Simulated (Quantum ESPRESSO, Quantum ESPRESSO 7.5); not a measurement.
# 2H-MoSSe, 1 layer: a series in the field along the normal

Wanted: a table for 2H-MoSSe, 1 layer against the field along the normal, and what can be fitted to it.

Method: plane-wave DFT, PBE, GBRV ultrasoft pseudopotentials (geometry by pw.x at PBE-D3(BJ), GBRV ultrasoft), in Quantum ESPRESSO 7.5.

### 1. Set-up

The cell holds 3 atoms: 1 Se, 1 Mo and 1 S. Cell: a = 3.250 Å, b = 3.250 Å, c = 20.393 Å, α = 90.0°, β = 90.0°, γ = 120.0°. It derives from MoSSe. Vacuum lies along c.

Set-up: Cell and atoms are relaxed without a field with a D3(BJ) correction and then held. Sawtooth field with dipole correction, 17 Å of vacuum in the starting cell, Fermi-Dirac smearing of 0.002 Ry; bands along a path at each field.

Members -0.05, 0.1, -0.1, 0.2, -0.2, 0.3 and -0.3 took the same steps and show in the table alone.

This sheet is a model structure: its symmetry is held, and its stability is not tested here.

### 2. Relaxing cell and ions of the reference

What the set-up leaves free in this member is relaxed.

ref.relax.in

```
&control
  prefix = 'ref.relax'
  outdir = './out'
  pseudo_dir = './pseudo'
  nstep = 80
  forc_conv_thr = 0.0004
  calculation = 'vc-relax'
  etot_conv_thr = 1e-06
/
&system
  ibrav = 0
  nat = 3
  ntyp = 3
  ecutwfc = 50
  ecutrho = 250
  vdw_corr = 'grimme-d3'
  dftd3_version = 4
  occupations = 'smearing'
  smearing = 'fd'
  degauss = 0.004
/
&electrons
  conv_thr = 1e-09
  mixing_beta = 0.4
  electron_maxstep = 120
  mixing_mode = 'plain'
/
&ions
/
&cell
  cell_dofree = '2Dxy'
  press_conv_thr = 0.3
/
ATOMIC_SPECIES
  Se  78.9710  se_pbe_v1.uspp.F.UPF
  Mo  95.9500  mo_pbe_v1.uspp.F.UPF
  S   32.0600  s_pbe_v1.4.uspp.F.UPF
CELL_PARAMETERS angstrom
  3.25000000000000 0.00000000000000 0.00000000000000
  -1.62500000000000 2.81458256229943 0.00000000000000
  0.00000000000000 0.00000000000000 20.39307137824131
ATOMIC_POSITIONS crystal
  Se  0.333333333300 0.666666666700 0.416808230715
  Mo  0.000000000000 0.000000000000 0.505486656471
  S   0.333333333300 0.666666666700 0.583191769285
K_POINTS automatic
  12 12 1 0 0 0
```

Command:

```bash
> OMP_NUM_THREADS=1 mpirun -n 4 pw.x -nk 4 -in ref.relax.in > ref.relax.out
```

Log:

```text
Program PWSCF v.7.5 starts
[citation notice left out]

     Parallel version (MPI & OpenMP), running on       4 processor cores
     Number of MPI processes:                 4
     Threads/MPI process:                     1

     MPI processes distributed on     1 nodes
[...]
Current dimensions of program PWSCF are:
     Max number of different atomic species (ntypx) = 10
     Max number of k-points (npk) =  40000
     Max angular momentum in pseudopotentials (lmaxx) =  4
     Message from routine setup:
     using ibrav=0 with symmetry is DISCOURAGED, use correct ibrav instead

     K-points division:     npool     =       4
     Subspace diagonalization in iterative solution of the eigenvalue problem:
     a serial algorithm will be used

     G-vector sticks info
     --------------------
     sticks:   dense  smooth     PW     G-vecs:    dense   smooth      PW
     Sum         649     511    163                84205    60107    9917

     Using Slab Decomposition

     bravais-lattice index     =            0
     lattice parameter (alat)  =       6.1416  a.u.
     unit-cell volume          =    1258.8576 (a.u.)^3
     number of atoms/cell      =            3
     number of atomic types    =            3
     number of electrons       =        26.00
     number of Kohn-Sham states=           17
     kinetic-energy cutoff     =      50.0000  Ry
     charge density cutoff     =     250.0000  Ry
     scf convergence threshold =      1.0E-09
     mixing beta               =       0.4000
     number of iterations used =            8  plain     mixing
     energy convergence thresh.=      1.0E-06
     force convergence thresh. =      4.0E-04
     press convergence thresh. =      3.0E-01
     Exchange-correlation=  SLA  PW   PBX  PBC
                           (   1   4   3   4   0   0   0)
     nstep                     =           80

     celldm(1)=   6.141610  celldm(2)=   0.000000  celldm(3)=   0.000000
     celldm(4)=   0.000000  celldm(5)=   0.000000  celldm(6)=   0.000000

     crystal axes: (cart. coord. in units of alat)
               a(1) = (   1.000000   0.000000   0.000000 )
               a(2) = (  -0.500000   0.866025   0.000000 )
               a(3) = (   0.000000   0.000000   6.274791 )

     reciprocal axes: (cart. coord. in units 2 pi/alat)
               b(1) = (  1.000000  0.577350 -0.000000 )
               b(2) = (  0.000000  1.154701  0.000000 )
               b(3) = (  0.000000 -0.000000  0.159368 )

     PseudoPot. # 1 for Se read from file:
     ./pseudo/se_pbe_v1.uspp.F.UPF
     Pseudo is Ultrasoft + core correction, Zval =  6.0
     Generated by new atomic code, or converted to UPF format
     Using radial grid of  877 points,  6 beta functions with:
                l(1) =   0
                l(2) =   0
                l(3) =   1
                l(4) =   1
                l(5) =   2
                l(6) =   2
     Q(r) pseudized with  8 coefficients,  rinner =    1.300   1.300   1.300
                                                       1.300   1.300

     PseudoPot. # 2 for Mo read from file:
     ./pseudo/mo_pbe_v1.uspp.F.UPF
     Pseudo is Ultrasoft + core correction, Zval = 14.0
     Generated by new atomic code, or converted to UPF format
     Using radial grid of  889 points,  6 beta functions with:
                l(1) =   0
                l(2) =   0
                l(3) =   1
                l(4) =   1
                l(5) =   2
                l(6) =   2
     Q(r) pseudized with  6 coefficients,  rinner =    1.000   1.000   1.000
                                                       1.000   1.000

     PseudoPot. # 3 for S  read from file:
     ./pseudo/s_pbe_v1.4.uspp.F.UPF
     Pseudo is Ultrasoft + core correction, Zval =  6.0
     Generated by new atomic code, or converted to UPF format
     Using radial grid of  907 points,  6 beta functions with:
                l(1) =   0
                l(2) =   0
                l(3) =   1
                l(4) =   1
                l(5) =   2
                l(6) =   2
     Q(r) pseudized with  8 coefficients,  rinner =    1.300   1.300   1.300
                                                       1.300   1.300

     atomic species   valence    mass     pseudopotential
     Se                6.00    78.97100     Se( 1.00)
     Mo               14.00    95.95000     Mo( 1.00)
     S                 6.00    32.06000     S ( 1.00)

      6 Sym. Ops. (no inversion) found

   Cartesian axes

     site n.     atom                  positions (alat units)
         1        Se     tau(   1) = (  -0.0000000   0.5773503   2.6153846  )
         2        Mo     tau(   2) = (   0.0000000   0.0000000   3.1718232  )
         3        S      tau(   3) = (  -0.0000000   0.5773503   3.6594066  )

     --------------------------------------------
     DFT-D3 Dispersion Correction (3-body terms):
     --------------------------------------------
       Reference C6 values for interpolation:

         atom   Coordination number   C6
         S          0.000           268.01
         S          0.995           261.99
         S          1.990           251.62
         Se         0.000           427.35
         Se         0.990           427.57
         Se         1.981           421.05
         Mo         0.000          1691.79
         Mo         1.942          1004.01
         Mo        11.056           674.22

       Values used:

         atom   Coordination number  R0_AB[au]  C6      C8
         Se         4.065            3.332    421.05  29958.36
         Mo         9.346            3.547    674.22  77634.20
         S          3.467            3.128    251.62  12327.25

         Molecular C6 ( Ry / a.u.^6 ) =      3883.02

     number of k points=    19  Fermi-Dirac smearing, width (Ry)=  0.0040
                       cart. coord. in units 2pi/alat
        k(    1) = (   0.0000000   0.0000000   0.0000000), wk =   0.0138889
        k(    2) = (   0.0000000   0.0962250   0.0000000), wk =   0.0833333
        k(    3) = (   0.0000000   0.1924501   0.0000000), wk =   0.0833333
        k(    4) = (   0.0000000   0.2886751   0.0000000), wk =   0.0833333
        k(    5) = (   0.0000000   0.3849002   0.0000000), wk =   0.0833333
        k(    6) = (   0.0000000   0.4811252   0.0000000), wk =   0.0833333
        k(    7) = (   0.0000000  -0.5773503   0.0000000), wk =   0.0416667
        k(    8) = (   0.0833333   0.1443376   0.0000000), wk =   0.0833333
        k(    9) = (   0.0833333   0.2405626   0.0000000), wk =   0.1666667
        k(   10) = (   0.0833333   0.3367877   0.0000000), wk =   0.1666667
[...]
negative rho (up, down):  2.551E-03 0.000E+00

[...]
End of self-consistent calculation

[...]
the Fermi energy is     0.1224 ev

!    total energy              =    -207.28337618 Ry
     estimated scf accuracy    <          3.6E-10 Ry
     smearing contrib. (-TS)   =      -0.00000000 Ry
     internal energy E=F+TS    =    -207.28337617 Ry

     The total energy is F=E-TS. E is the sum of the following terms:
     one-electron contribution =   -1098.40516788 Ry
     hartree contribution      =     549.98088658 Ry
     xc contribution           =     -57.53709906 Ry
     ewald contribution        =     398.74975488 Ry
     DFT-D3 Dispersion         =      -0.07175069 Ry

     convergence has been achieved in   9 iterations

     negative rho (up, down):  2.551E-03 0.000E+00

     Forces acting on atoms (cartesian axes, Ry/au):

     atom    1 type  1   force =     0.00000000    0.00000000    0.01307389
     atom    2 type  2   force =    -0.00000000   -0.00000000    0.00067773
     atom    3 type  3   force =    -0.00000000   -0.00000000   -0.01375162

     Total force =     0.018987     Total SCF correction =     0.000066

     Computing stress (Cartesian axis) and pressure

     negative rho (up, down):  2.551E-03 0.000E+00
          total   stress  (Ry/bohr**3)                   (kbar)     P=       -6.97
  -0.00003725   0.00000000   0.00000000           -5.48        0.00        0.00
  -0.00000000  -0.00003725   0.00000000           -0.00       -5.48        0.00
   0.00000000   0.00000000  -0.00006757            0.00        0.00       -9.94

     Energy error            =      3.6E-03 Ry
     Gradient error          =      1.4E-02 Ry/Bohr
     Cell gradient error     =      5.5E+00 kbar

     number of scf cycles    =   3
     number of bfgs steps    =   2

     enthalpy           old  =    -207.2797267030 Ry
     enthalpy           new  =    -207.2833761764 Ry

     CASE: enthalpy          _new < enthalpy          _old

     new trust radius        =       0.0376237358 bohr
     new conv_thr            =       0.0000000003 Ry

     new unit-cell volume =   1234.39011 a.u.^3 (   182.91774 Ang^3 )
     density =      1.87899 g/cm^3

CELL_PARAMETERS (angstrom)
   3.218261139  -0.000000000   0.000000000
  -1.609130570   2.787095902   0.000000000
   0.000000000   0.000000000  20.393071378

ATOMIC_POSITIONS (crystal)
Se               0.3333333333        0.6666666667        0.4210665472
Mo               0.0000000000        0.0000000000        0.5046607913
S                0.3333333333        0.6666666667        0.5797593180

[...]
NEW-OLD atomic charge density approx. for the potential
     New effective cutoffs (rho, wfc):  254.58   50.96

     negative rho (up, down):  2.511E-03 0.000E+00

     total cpu time spent up to now is       66.8 secs

     per-process dynamical memory:    83.6 Mb

[...]
!    total energy              =    -207.28393639 Ry
[...]
Total force =     0.002800     Total SCF correction =     0.000038
[...]
number of bfgs steps    =   3
[...]
new trust radius        =       0.0038390963 bohr
[...]
!    total energy              =    -207.28394285 Ry
[...]
Total force =     0.000339     Total SCF correction =     0.000031
[...]
number of bfgs steps    =   4
[...]
new trust radius        =       0.0004459558 bohr
[...]
!    total energy              =    -207.28394328 Ry
[...]
Total force =     0.000181     Total SCF correction =     0.000001
[...]
number of bfgs steps    =   5
[...]
new trust radius        =       0.0004905514 bohr
[...]
!    total energy              =    -207.28394363 Ry
[...]
Total force =     0.000224     Total SCF correction =     0.000006
[...]
Self-consistent Calculation

     iteration #  1     ecut=    50.00 Ry     beta= 0.40
     Davidson diagonalization with overlap
     ethr =  1.00E-06,  avg # of iterations = 13.4

     negative rho (up, down):  2.723E-03 0.000E+00

     total cpu time spent up to now is      141.2 secs

     total energy              =    -207.20869537 Ry
     estimated scf accuracy    <       0.21541422 Ry

[...]
iteration # 14     ecut=    50.00 Ry     beta= 0.40
[...]
negative rho (up, down):  2.710E-03 0.000E+00

[...]
End of self-consistent calculation

          k = 0.0000 0.0000 0.0000 (  7311 PWs)   bands (ev):

   -61.4917 -35.6500 -35.4324 -35.4324 -14.9682 -13.6616  -6.2175  -3.1033
    -3.1033  -2.6572  -1.8190  -1.8190  -0.7537   2.2119   2.2119   2.5547
     2.5547

          k = 0.0000 0.0972 0.0000 (  7308 PWs)   bands (ev):

   -61.4896 -35.6454 -35.4551 -35.4376 -14.8670 -13.6113  -6.0981  -3.3848
    -3.0239  -2.8474  -1.9563  -1.7543  -0.7803   2.0286   2.1456   2.2943
     2.4957

          k = 0.0000 0.1943 0.0000 (  7332 PWs)   bands (ev):

   -61.4837 -35.6330 -35.5166 -35.4517 -14.5771 -13.4682  -5.7882  -3.9554
    -3.3669  -2.8866  -2.1858  -1.8160  -0.9652   1.4780   1.9459   2.0450
     2.7874

          k = 0.0000 0.2915 0.0000 (  7366 PWs)   bands (ev):

   -61.4756 -35.6160 -35.5997 -35.4709 -14.1429 -13.2574  -5.5184  -4.4768
    -4.0621  -3.0388  -2.1145  -2.0561  -1.3571   1.2589   1.7209   2.2052
     3.1490

          k = 0.0000 0.3887 0.0000 (  7390 PWs)   bands (ev):

   -61.4675 -35.6817 -35.5988 -35.4900 -13.6475 -13.0239  -5.7688  -4.8544
    -4.5078  -3.3402  -2.4001  -1.7106  -1.6024   1.4220   1.5238   2.6473
     3.4045

          k = 0.0000 0.4859 0.0000 (  7396 PWs)   bands (ev):

   -61.4616 -35.7411 -35.5863 -35.5039 -13.2289 -12.8320  -6.2482  -5.3462
    -4.5568  -3.5592  -2.5564  -1.4622  -1.4488   1.4883   1.7277   2.9742
     3.5375

[...]
the Fermi energy is     0.1516 ev

!    total energy              =    -207.28393783 Ry
     estimated scf accuracy    <          5.1E-12 Ry
     smearing contrib. (-TS)   =      -0.00000000 Ry
     internal energy E=F+TS    =    -207.28393783 Ry

     The total energy is F=E-TS. E is the sum of the following terms:
     one-electron contribution =   -1108.01208991 Ry
     hartree contribution      =     554.79969444 Ry
     xc contribution           =     -57.57598056 Ry
     ewald contribution        =     403.57685804 Ry
     DFT-D3 Dispersion         =      -0.07241985 Ry

     convergence has been achieved in  14 iterations

     negative rho (up, down):  2.710E-03 0.000E+00

     Forces acting on atoms (cartesian axes, Ry/au):

     atom    1 type  1   force =    -0.00000000   -0.00000000   -0.00002445
     atom    2 type  2   force =    -0.00000000   -0.00000000   -0.00016334
     atom    3 type  3   force =    -0.00000000   -0.00000000    0.00018779

     Total force =     0.000250     Total SCF correction =     0.000005

     Computing stress (Cartesian axis) and pressure

     negative rho (up, down):  2.710E-03 0.000E+00
          total   stress  (Ry/bohr**3)                   (kbar)     P=       -0.20
  -0.00000181  -0.00000000   0.00000000           -0.27       -0.00        0.00
  -0.00000000  -0.00000181   0.00000000           -0.00       -0.27        0.00
   0.00000000   0.00000000  -0.00000036            0.00        0.00       -0.05

[...]
=------------------------------------------------------------------------------=
   JOB DONE.
=------------------------------------------------------------------------------=
[...]
```

It took 2.8 min on 4 MPI ranks of Arm Neoverse V1, shared host; peak memory 0.69 GiB; 11 min of CPU time.

The steps of the relaxation:

| step | energy less that of the first step (eV) | largest force (eV/Å) | volume (Å³) |
| --- | --- | --- | --- |
| 1 | 0.0000 | 1.5485 | 186.54 |
| 2 | -0.0789 | 0.9997 | 185.29 |
| 3 | -0.1286 | 0.3536 | 183.83 |
| 4 | -0.1362 | 0.0552 | 182.92 |
| 5 | -0.1363 | 0.0064 | 182.96 |
| 6 | -0.1363 | 0.0036 | 182.94 |
| 7 | -0.1363 | 0.0045 | 182.92 |
| 8 | -0.1362 | 0.0048 | 182.92 |

| cell as run | before | after | change |
| --- | --- | --- | --- |
| a (Å) | 3.250 | 3.218 | -1.0 % |
| b (Å) | 3.250 | 3.218 | -1.0 % |

The atoms that moved most (Å, along periodic axes as changes of fractional coordinates times the final cell, across vacuum about the mean position):

| atom | dx | dy | dz | length |
| --- | --- | --- | --- | --- |
| Se1 | 0.000 | 0.000 | 0.085 | 0.085 |
| S3 | 0.000 | 0.000 | -0.069 | 0.069 |
| Mo2 | 0.000 | 0.000 | -0.016 | 0.016 |

The relaxed structure:

```
Se Mo S
1.0
     3.21824    0.00000    0.00000
    -1.60912    2.78708    0.00000
     0.00000    0.00000   20.39307
Se Mo S
1 1 1
Direct
  0.33333 0.66667 0.42095
  0.00000 0.00000 0.50472
  0.33333 0.66667 0.57982
```

 The last row is no step: it is a fresh SCF in the final cell with a new plane-wave basis, +0 meV from the row before.

Read from the output:

| Item | Value |
| --- | --- |
| free energy | -2820.2416 eV |
| Fermi energy | 0.1516 eV |

(Continued in part 2 of 4.)

[Logs are printed without paths, hosts, clocks, repeated set-up lines and the standing remarks that a program may print on its own settings, such as how far it seeks lower states.]

[Hosts, paths, dates, database ids (printed as entryN), source tags and the programs' standing remarks are cut or masked in the printed files.]

[Maps of the electrostatic potential energy from the unnamed code leave out the sawtooth potential of an applied field or a dipole correction, so their vacuum need not be flat; planar profiles and work functions include it.]
